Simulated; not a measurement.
# I(V) of Re(0001) / 4.5 Å vacuum / Ru(0001), part 2 of 2

Do two unlike metals across vacuum rectify? Test case: Re(0001) / 4.5 Å vacuum / Ru(0001).

unnamed code; plane-wave DFT, PBEsol, PAW files; density and current solved under bias between two reservoirs (Landauer), atoms on ideal sites; PAW set soft_1 (the session's first sound run).

So far. Step 2 (The bias sweep): The biased cycles converged, and the potential of a lead differs from one period to the next by at most 127 meV, more than the few hundredths of an eV wanted.

## 4. The same junction, with changed settings: output.current_voltage.de = 0.02

The run is repeated with changed settings as a check of sensitivity.

This step: plane-wave DFT, PBEsol, PAW files; density and current solved under bias between two reservoirs (Landauer), atoms on ideal sites; changed: output.current_voltage.de = 0.02; PAW set soft_1.

The input, input.yaml:

```yaml
crystal:
  lattice:
    - [2.7608, 0.0, 0.0]
    - [-1.3804, 2.3909229348, 0.0]
    - [0.0, 0.0, 63.4124637116]
  atoms:
    - { symbol: Re, position: [0.3333333333, 0.6666666667, 0.1103883935] }
    - { symbol: Re, position: [0.6666666667, 0.3333333333, 0.145540789] }
    - { symbol: Re, position: [0.3333333333, 0.6666666667, 0.1806931844] }
    - { symbol: Re, position: [0.6666666667, 0.3333333333, 0.2158455799] }
    - { symbol: Re, position: [0.3333333333, 0.6666666667, 0.2509979753] }
    - { symbol: Re, position: [0.6666666667, 0.3333333333, 0.2861503707] }
    - { symbol: Re, position: [0.3333333333, 0.6666666667, 0.3213027662] }
    - { symbol: Re, position: [0.6666666667, 0.3333333333, 0.3564551616] }
    - { symbol: Re, position: [0.3333333333, 0.6666666667, 0.391607557] }
    - { symbol: Re, position: [0.6666666667, 0.3333333333, 0.4267599525] }
    - { symbol: Re, position: [0.3333333333, 0.6666666667, 0.4619123479] }
    - { symbol: Ru, position: [0.3333333333, 0.6666666667, 0.5328763152] }
    - { symbol: Ru, position: [0.6666666667, 0.3333333333, 0.5653067962] }
    - { symbol: Ru, position: [0.3333333333, 0.6666666667, 0.5977372772] }
    - { symbol: Ru, position: [0.6666666667, 0.3333333333, 0.6301677583] }
    - { symbol: Ru, position: [0.3333333333, 0.6666666667, 0.6625982393] }
    - { symbol: Ru, position: [0.6666666667, 0.3333333333, 0.6950287203] }
    - { symbol: Ru, position: [0.3333333333, 0.6666666667, 0.7274592013] }
    - { symbol: Ru, position: [0.6666666667, 0.3333333333, 0.7598896824] }
    - { symbol: Ru, position: [0.3333333333, 0.6666666667, 0.7923201634] }
    - { symbol: Ru, position: [0.6666666667, 0.3333333333, 0.8247506444] }
    - { symbol: Ru, position: [0.3333333333, 0.6666666667, 0.8571811254] }
    - { symbol: Ru, position: [0.6666666667, 0.3333333333, 0.8896116065] }
kpoints:
  mp_grid: { grid: [8, 8, 1] }
hamiltonian:
  xc: pbesol
  pseudopotentials: { kind: paw, paw: { folder: soft_1 }, xc_functional: pbe }
scf:
  occupations: { method: fermi_dirac, width: 0.1 }
  max_iter: 80
output:
  current_voltage:
    leads: [[4, 6], [16, 18]]
    bias: [0.5, -0.5, 1.0, -1.0]
    kmesh: [18, 18]
    de: 0.02
    electrode_ends: [10, 11]
  write_potential: true
  write_density: true
  volumetric_format: npy
```

Started as:

```
> dft run input.yaml --threads 4 --pin off --max-ram 15360MiB --backend cpu --events-out ev --progress --plain --runs-dir out
```

Numbers of over 12 decimals in the logs are rounded to 6 here.

Log:

```text
[...]
Crystal: 23 atoms, lattice volume = 418.577 Å³
Basis set: ecut = 420 eV, 8149 PW (Γ)
Bands: 215, of which v1, the nominal top of the filled ones, is band 179 counted from 1 (178 counted from 0)
Symmetry: 6 space group operations
[...]
k-points: 10 of 64 (time reversal used)
[...]
SCF iter   1: F=—  HF=-187934.207599 eV  |F-HF|=—  |Δ(HF+E_count)|=         —  Δρ=1.20e-1  dr2=5.08e3  ethr=3.10e-3  ⟨swp⟩=7.3  Hψ=8407  notcnv=0  defer=2
[...]
SCF iter  12: F=-187915.352291 eV  HF=-187915.352291 eV  |F-HF|=3.02e-8  |Δ(HF+E_count)|=   2.62e-8  Δρ=1.78e-6  dr2=4.73e-8  ethr=2.80e-11  ⟨swp⟩=11.0  Hψ=6532  notcnv=0
SCF 1 converged in 12 iterations: F = -187915.352291 eV  dr2 = 4.73e-8
[...]
bias +0 V, iteration  1: dr2 2.23e-1 eV, mean Fermi level 17.1760 eV
bias +0 V, iteration  2: dr2 4.84e-3 eV, mean Fermi level 17.1770 eV
bias +0 V, iteration  3: dr2 1.32e-3 eV, mean Fermi level 17.1772 eV
bias +0 V, iteration  4: dr2 2.24e-4 eV, mean Fermi level 17.1778 eV
bias +0 V, iteration  5: dr2 1.08e-5 eV, mean Fermi level 17.1782 eV
bias +0 V, iteration  6: dr2 5.34e-7 eV, mean Fermi level 17.1783 eV
bias +0 V, iteration  7: dr2 4.94e-8 eV, mean Fermi level 17.1784 eV
bias +0.5 V, iteration  1: dr2 4.95e2 eV, mean Fermi level 17.2059 eV
bias +0.5 V, iteration  2: dr2 8.59e1 eV, mean Fermi level 17.1892 eV
bias +0.5 V, iteration  3: dr2 2.96e0 eV, mean Fermi level 17.1873 eV
bias +0.5 V, iteration  4: dr2 4.05e-3 eV, mean Fermi level 17.1856 eV
bias +0.5 V, iteration  5: dr2 8.66e-4 eV, mean Fermi level 17.1862 eV
bias +0.5 V, iteration  6: dr2 4.83e-4 eV, mean Fermi level 17.1867 eV
bias +0.5 V, iteration  7: dr2 6.51e-5 eV, mean Fermi level 17.1865 eV
bias +0.5 V, iteration  8: dr2 3.50e-6 eV, mean Fermi level 17.1864 eV
bias +0.5 V, iteration  9: dr2 4.58e-7 eV, mean Fermi level 17.1864 eV
bias +0.5 V, iteration 10: dr2 4.41e-8 eV, mean Fermi level 17.1864 eV
bias -0.5 V, iteration  1: dr2 2.06e0 eV, mean Fermi level 17.1693 eV
bias -0.5 V, iteration  2: dr2 1.59e-1 eV, mean Fermi level 17.1688 eV
bias -0.5 V, iteration  3: dr2 8.08e-3 eV, mean Fermi level 17.1698 eV
bias -0.5 V, iteration  4: dr2 2.67e-4 eV, mean Fermi level 17.1695 eV
bias -0.5 V, iteration  5: dr2 2.26e-5 eV, mean Fermi level 17.1695 eV
bias -0.5 V, iteration  6: dr2 7.68e-7 eV, mean Fermi level 17.1695 eV
bias -0.5 V, iteration  7: dr2 1.79e-7 eV, mean Fermi level 17.1695 eV
bias -0.5 V, iteration  8: dr2 2.28e-8 eV, mean Fermi level 17.1695 eV
bias +1 V, iteration  1: dr2 5.19e0 eV, mean Fermi level 17.1909 eV
bias +1 V, iteration  2: dr2 7.68e-1 eV, mean Fermi level 17.1914 eV
bias +1 V, iteration  3: dr2 5.38e-2 eV, mean Fermi level 17.1923 eV
bias +1 V, iteration  4: dr2 5.05e-3 eV, mean Fermi level 17.1915 eV
bias +1 V, iteration  5: dr2 1.71e-3 eV, mean Fermi level 17.1907 eV
bias +1 V, iteration  6: dr2 1.12e-4 eV, mean Fermi level 17.1906 eV
bias +1 V, iteration  7: dr2 6.07e-6 eV, mean Fermi level 17.1905 eV
bias +1 V, iteration  8: dr2 9.83e-7 eV, mean Fermi level 17.1906 eV
bias +1 V, iteration  9: dr2 9.43e-8 eV, mean Fermi level 17.1906 eV
bias -1 V, iteration  1: dr2 2.42e0 eV, mean Fermi level 17.1772 eV
bias -1 V, iteration  2: dr2 1.78e-1 eV, mean Fermi level 17.1764 eV
bias -1 V, iteration  3: dr2 1.95e-2 eV, mean Fermi level 17.1768 eV
bias -1 V, iteration  4: dr2 1.57e-3 eV, mean Fermi level 17.1767 eV
bias -1 V, iteration  5: dr2 3.67e-4 eV, mean Fermi level 17.1756 eV
bias -1 V, iteration  6: dr2 1.87e-5 eV, mean Fermi level 17.1758 eV
bias -1 V, iteration  7: dr2 2.35e-6 eV, mean Fermi level 17.1760 eV
bias -1 V, iteration  8: dr2 1.88e-7 eV, mean Fermi level 17.1760 eV
bias -1 V, iteration  9: dr2 3.36e-8 eV, mean Fermi level 17.1760 eV
transmission: 160 of 1591 steps passed
transmission: 319 of 1591 steps passed
[...]
transmission: 1591 of 1591 steps passed
[...]
SCF converged after 12 iterations
Free energy (F): -187915.352291 eV
[...]
Internal energy: -187914.649402 eV  (E = F + TS)
E sigma→0 (E₀):  -187915.000846 eV
Entropy (-TS):   -0.702889 eV (-30.560 meV/atom)
Fermi energy:    17.170041 eV
[...]
--- Band table (eV; the first three rows and the last of 10) ---
  k-point 0: bands = [... 175 lower, 16.0917, 16.0917, 16.1183, 16.2384, 16.2384, 16.2948, 16.2948, 16.3754, ... 32 higher]
  k-point 1: bands = [... 175 lower, 16.0581, 16.1315, 16.1965, 16.2296, 16.2644, 16.3000, 16.3204, 16.3858, ... 32 higher]
  k-point 2: bands = [... 175 lower, 16.4874, 16.5208, 16.6478, 16.6858, 16.7744, 16.7978, 16.8222, 16.8940, ... 32 higher]
  k-point 9: bands = [... 175 lower, 17.3234, 17.7001, 17.7747, 17.8322, 17.9069, 18.1988, 18.2127, 18.2314, ... 32 higher]
--- Current–voltage curve ---
[...]
electrodes : end at 29.29 and 33.79 Å
  density    : 278 bands, filled at a thermal energy of 1.000e-1 eV; current at 300 K
[...]
-0.5    -5.8399e-6          -5.0180e-6           -5.8443e-6       1.4395e-8     -0.416          -2.57e-3           68.8   8
[...]
-1    -1.0343e-5          -1.1072e-5           -1.0327e-5       3.2075e-8     -0.857          -4.15e-3           94.6   9
  At 0 V the conductance is 8.1378e-6 S, 1.2328e14 S/m².
```

Wall time 20 min (4 threads of Arm Neoverse V1, shared host); peak memory 3 GiB.

This step gave:

```
conductance at 0 V per cell : 0.1050 G₀
current at 1 V              : 9.04e-6 A
```

Cell area 6.601 Å². Table of current through one cell, I by bias:

```csv
bias (V),"current through one cell, I (μA)"
-1.000,-10.3
-0.500,-5.84
0.000,0
0.500,4.31
1.000,9.04
```

Curves for up to five of the biases; the window between the two Fermi levels is ±V/2. Transmission per spin, zone mean against energy, zero at the mean Fermi level; read off at these points:

```csv
energy (eV),0 V,0.5 V,-0.5 V,1 V,-1 V
-0.760,-,-,-,0.155,0.0652
-0.700,-,-,-,0.156,0.0836
-0.640,-,-,-,0.146,0.0532
-0.580,-,-,-,0.129,0.0514
-0.520,-,0.145,0.138,0.107,0.0658
-0.460,-,0.137,0.0949,0.128,0.0423
-0.400,-,0.152,0.0949,0.126,0.0464
-0.340,-,0.134,0.108,0.122,0.0673
-0.280,-,0.122,0.0915,0.125,0.0975
-0.220,0.0942,0.126,0.0721,0.152,0.108
-0.160,0.116,0.121,0.0971,0.130,0.122
-0.140,0.120,0.123,0.109,0.134,0.146
-0.100,0.112,0.116,0.123,0.153,0.189
-0.040,0.0775,0.101,0.142,0.141,0.148
0.000,0.0896,0.0656,0.149,0.160,0.144
0.040,0.124,0.102,0.178,0.159,0.139
0.060,0.165,0.117,0.183,0.176,0.140
0.100,0.154,0.130,0.206,0.123,0.147
0.160,0.170,0.0802,0.203,0.124,0.157
0.220,0.172,0.140,0.173,0.0744,0.186
0.280,-,0.141,0.179,0.0955,0.194
0.340,-,0.147,0.192,0.107,0.200
0.400,-,0.143,0.150,0.0519,0.160
0.460,-,0.167,0.147,0.0377,0.179
0.520,-,0.175,0.141,0.0634,0.150
0.580,-,-,-,0.0765,0.151
0.640,-,-,-,0.0950,0.154
0.700,-,-,-,0.122,0.159
0.760,-,-,-,0.131,0.166
```

Open channels of the leads at 0 V, zone mean against energy, zero at the Fermi level:

```csv
energy (eV),channels left,channels right
-0.260,1.36,1.52
-0.240,1.38,1.51
-0.220,1.46,1.51
-0.200,1.41,1.43
-0.180,1.41,1.43
-0.160,1.41,1.40
-0.140,1.41,1.47
-0.120,1.30,1.41
-0.100,1.30,1.49
-0.080,1.30,1.47
-0.060,1.32,1.54
-0.040,1.26,1.54
-0.020,1.22,1.54
0.000,1.31,1.51
0.020,1.33,1.51
0.040,1.37,1.52
0.060,1.39,1.49
0.080,1.35,1.49
0.100,1.26,1.52
0.120,1.30,1.47
0.140,1.30,1.45
0.160,1.30,1.47
0.180,1.33,1.47
0.200,1.34,1.40
0.220,1.38,1.40
0.240,1.38,1.40
0.260,1.34,1.36
```

Hartree potential energy less that at 0 V, planar mean against z:

```csv
z (Å),0.5 V (eV),-0.5 V (eV),1 V (eV),-1 V (eV)
0.0,0.00596,-0.0116,0.0148,-0.00818
2.5,0.128,-0.132,0.257,-0.249
5.0,0.241,-0.241,0.480,-0.470
7.5,0.257,-0.258,0.511,-0.501
10.0,0.257,-0.258,0.511,-0.500
12.5,0.256,-0.256,0.508,-0.498
15.0,0.251,-0.251,0.499,-0.491
17.5,0.237,-0.237,0.473,-0.474
20.0,0.238,-0.237,0.464,-0.472
22.5,0.210,-0.203,0.420,-0.433
25.0,0.219,-0.190,0.412,-0.401
27.5,0.190,-0.143,0.392,-0.349
30.0,0.191,-0.124,0.368,-0.294
32.5,-0.193,0.166,-0.338,0.234
35.0,-0.210,0.185,-0.391,0.362
37.5,-0.218,0.186,-0.423,0.362
40.0,-0.219,0.196,-0.446,0.400
42.5,-0.222,0.203,-0.448,0.424
45.0,-0.224,0.211,-0.455,0.446
47.5,-0.230,0.223,-0.467,0.471
50.0,-0.237,0.234,-0.480,0.488
52.5,-0.240,0.239,-0.485,0.496
55.0,-0.242,0.242,-0.489,0.499
57.5,-0.244,0.243,-0.490,0.500
60.0,-0.159,0.153,-0.314,0.321
62.5,-0.0385,0.0324,-0.0734,0.0800
```

With the changed settings the conductance at 0 V moves by 0.31 % from the earlier run's 1.2e14 S/m².

## 5. What came out

- conductance at 0 V: 1.2e14 S/m²
- current density at -1 V: -1.57e14 A/m²
- current density at -0.5 V: -8.85e13 A/m²
- current density at 0.5 V: 6.52e13 A/m²
- current density at 1 V: 1.37e14 A/m²
- voltage drop at 1 V: 0.885 V

**Reading.** The junction passes 1.4e14 A/m² at 1 V and has a conductance of 1.2e14 S/m² at 0 V. With 0.10 G0 per surface cell the junction lies between tunnelling and contact. 88.5 % of the bias falls between the cuts in the two leads at 1 V, the rest at the reservoirs. From 0.5 to 1 V in size, I/V changes by a factor of 1.0 on the positive branch (near linear) and 0.89 on the negative one (near linear). At ±1 V the current is 1.1 times larger when the upper lead has the higher Fermi level, and the half mesh gives the same sense (1.6). The leads' potential fails to repeat by up to 127 meV, more than the few hundredths of an eV wanted. On every other k-point the current differs by up to 22 % (at 1 V), so the mesh isn't converged. Spin-orbit coupling is left out, which matters for Re. Ru(0001) is stretched by 2.0 % in plane to fit Re(0001), at its own atomic volume.

[Logs are printed without paths, hosts, clocks, repeated set-up lines and the standing remarks that a program may print on its own settings, such as how far it seeks lower states.]

[Hosts, paths, dates, database ids (printed as entryN), source tags and the programs' standing remarks are cut or masked in the printed files.]
